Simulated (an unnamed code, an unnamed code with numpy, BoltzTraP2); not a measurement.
# LuGaAs2 (invented, CuAu-ordered zincblende type): deformation potentials from strained cells, part 2 of 2

Aim: how do the band edges of LuGaAs2 (invented, CuAu-ordered zincblende type) move and split under small strains? The cell was relaxed beforehand at this level; its volume lies 17.7 % under that of the starting entry.

unnamed code; DFT PBEsol, scalar-relativistic, plane waves, PAW.

So far. Step 5 (Strained cell: uniform, -0.5 %): The pressure is 0.92 GPa.

## 8. Strained cell: along z, +0.5 % (continued)

From the run's Fermi level; bands 1 to 34 are filled. Levels at the listed points:

```csv
k1,k2,k3,band 32 (eV),band 33 (eV),band 34 (eV),band 35 (eV),band 36 (eV),band 37 (eV)
0,0,0,-0.999,-0.6158,-0.6158,0.0319,1.322,2.862
0.5,0.5,0,-1.907,-1.907,-0.5006,0.1417,1.644,1.644
0,0,0.5,-1.876,-0.0329,-0.0329,1.544,2.174,2.624
```

## 9. Strained cell: along z, -0.5 %

The opposite sign, so that central differences cancel the even orders.

The cell differs from the one that the last finished run ended in (c 6.240 → 6.177 Å).

input.yaml

```yaml
crystal:
  lattice:
    - [4.1550988936, 0.0, 0.0]
    - [0.0, 4.1550988936, 0.0]
    - [0.0, 0.0, 6.1774880956]
  atoms:
    - { symbol: Ga, position: [0.0, 0.0, 0.0] }
    - { symbol: Lu, position: [0.5, 0.5, 0.5] }
    - { symbol: As, position: [0.0, 0.5, 0.2220809554] }
    - { symbol: As, position: [0.5, 0.0, 0.7779190446] }
kpoints:
  mp_grid: { grid: [8, 8, 6] }
hamiltonian:
  xc: pbesol
scf:
  occupations: { method: gaussian, width: 0.01 }
  n_extra_bands: 8
output:
  forces: true
  stress: true
  eigenvalues: true
  eigenstates: { kpoints: [[0.0, 0.0, 0.0], [0.5, 0.5, 0.0], [0.0, 0.0, 0.5]] }
  write_potential: true
  volumetric_format: npy
relax:
  adjacent_minimum: "off"
  f_tol: 0.002
  max_steps: 30
```

The run is started by

```console
> dft run input.yaml --threads 2 --pin off --max-ram 5120MiB --backend cpu --events-out ev --progress --plain --runs-dir out
```

Numbers of over 12 decimals in the logs are rounded to 6 here.

The log of the run:

```text
[...]
Crystal: 4 atoms, lattice volume = 106.653 Å³
Basis set: ecut = 420 eV, 2069 PW (Γ), exchange–correlation on 60×60×90 points (8 copies of the dense FFT grid, shifted against one another)
Bands: 42, of which v1, the nominal top of the filled ones, is band 34 counted from 1 (33 counted from 0)
Symmetry: 8 space group operations
[...]
k-point 59: bands = [... 30 lower, 6.1359, 6.3465, 6.3465, 6.5484, 10.2487, 10.2487, 10.9093, 12.4558, ... 4 higher]
--- Relaxed structure (3 steps of the walk, 3 accepted, 0 SCFs on fresh bases) ---
  F+E_penalty+E_count = -27982.54793541 eV   max|allowed force component| = 1.561e-5 eV/Å
  atoms:
    - { symbol: Ga, position: [0, 0, 0] }
    - { symbol: Lu, position: [0.500000, 0.500000, 0.5] }
    - { symbol: As, position: [0, 0.500000, 0.221993] }
    - { symbol: As, position: [0.500000, 0, 0.778007] }
[key lines of the parts left out:]
SCF converged after 4 iterations
Free energy (F): -27982.547935 eV
Fermi energy:    8.293397 eV
P = ⅓ Tr σ = 0.3336 GPa (3.336 kbar)
```

The job ended after 16 s (2 threads of AMD EPYC 9R45, shared host; peak memory 0.6 GiB; 32 s of CPU time).

From the run's Fermi level; bands 1 to 34 are filled. Levels at the listed points:

```csv
k1,k2,k3,band 32 (eV),band 33 (eV),band 34 (eV),band 35 (eV),band 36 (eV),band 37 (eV)
0,0,0,-0.9884,-0.6349,-0.6349,0.0484,1.288,2.875
0.5,0.5,0,-1.91,-1.91,-0.4823,0.1671,1.641,1.641
0,0,0.5,-1.933,-0.0491,-0.0491,1.57,2.161,2.652
```

## 10. Deformation potentials

Levels of different cells share no zero. Differences between bands need none; single edges are taken against the potential at the nuclei and a deep semicore band.

This step: DFT PBEsol, scalar-relativistic, plane waves, PAW (unnamed code with numpy post-processing).

This step gave:

* modulus for uniform scaling (Voigt): 59 GPa
* conduction volume potential: 0.469 eV, from the deepest semicore band
* valence volume potential: 1.972 eV, from the deepest semicore band
* longitudinal constants: 90.3, 90.3, 100.5 GPa, along x, y and z of the run's Cartesian frame, ions relaxed
* effective acoustic potentials: 1.9, 4.83 eV, electrons and holes, as the scattering model takes them: the volume part, with a shear part where a uniaxial potential or b and d were obtained; below cubic symmetry the r.m.s. over the strain directions that were run, each counted once
* bulk modulus: 57.2 GPa
* volume deformation potential of the gap: -1.503 eV, dE_gap/dlnV
* pressure coefficient of the gap: 18.4 meV/GPa

Central differences at +-0.005; hydro per unit volume strain; mean over a degenerate set; potential at the nuclei: smooth potential under a Gaussian of 0.2 Å, mean over atoms; neither reference gives absolute potentials. Deformation, by row:

```csv
strain,band,point,kx (Å⁻¹),ky (Å⁻¹),kz (Å⁻¹),"dE/d(strain), from the electrostatic potential at the nuclei (eV)",the same from the deepest semicore band (eV),lowest branch less the mean (eV),highest branch less the mean (eV)
hydro,conduction,Γ,0,0,0,-1.782,0.469,-,-
hydro,conduction,M,-0.756,-0.756,0,1.249,3.5,-,-
hydro,valence,Z,0,0,-0.506,-0.279,1.972,0,0
xx,conduction,Γ,0,0,0,-2.245,-0.604,-,-
xx,conduction,M,-0.756,-0.756,0,2.737,4.378,-,-
xx,valence,Z,0,0,-0.506,-1.636,0.005,-3.463,3.463
zz,conduction,Γ,0,0,0,-0.855,2.612,-,-
zz,conduction,M,-0.756,-0.756,0,-1.743,1.723,-,-
zz,valence,Z,0,0,-0.506,2.422,5.888,0,0
```

One per cent more volume, by uniform scaling, moves the gap of 0.08 eV by -15 meV.

## 11. Outcome

* modulus for uniform scaling (Voigt): 59 GPa
* conduction volume potential: 0.469 eV, from the deepest semicore band
* valence volume potential: 1.972 eV, from the deepest semicore band
* longitudinal constants: 90.3, 90.3, 100.5 GPa, along x, y and z of the run's Cartesian frame, ions relaxed
* effective acoustic potentials: 1.9, 4.83 eV, electrons and holes, as the scattering model takes them: the volume part, with a shear part where a uniaxial potential or b and d were obtained; below cubic symmetry the r.m.s. over the strain directions that were run, each counted once
* bulk modulus: 57.2 GPa
* volume deformation potential of the gap: -1.503 eV, dE_gap/dlnV
* pressure coefficient of the gap: 18.4 meV/GPa

In words: The gap changes by -1.50 eV per unit of uniform volume strain, and by 18 meV per GPa of hydrostatic pressure. Uniform shrinking of the cell opens the gap. Pressure strains the axes unevenly, so the pressure coefficient follows from the strain along each axis and is not the volume potential over the bulk modulus. Differences between bands need no reference. Shifts of a single edge depend on the reference, and neither one used here is absolute. The order of the valleys is fragile: by their volume potentials in PBEsol the M valley drops below the Γ valley at a volume change of about -3.8 %. Spin–orbit coupling is left out, which can shift and split bands of the heavier elements. The structure was built on a prototype and is not known to exist; its stability against other structures was not tested. Below cubic symmetry pressure strains the axes unequally, so the pressure coefficient is built from the potentials along the axes and differs from −a/B.

[Launcher and loader lines and one remark on files are left out of these logs.]

[Logs are printed without paths, hosts, clocks, repeated set-up lines and the standing remarks that a program may print on its own settings, such as how far it seeks lower states.]

[Hosts, paths, dates, database ids (printed as entryN), source tags and the programs' standing remarks are cut or masked in the printed files.]
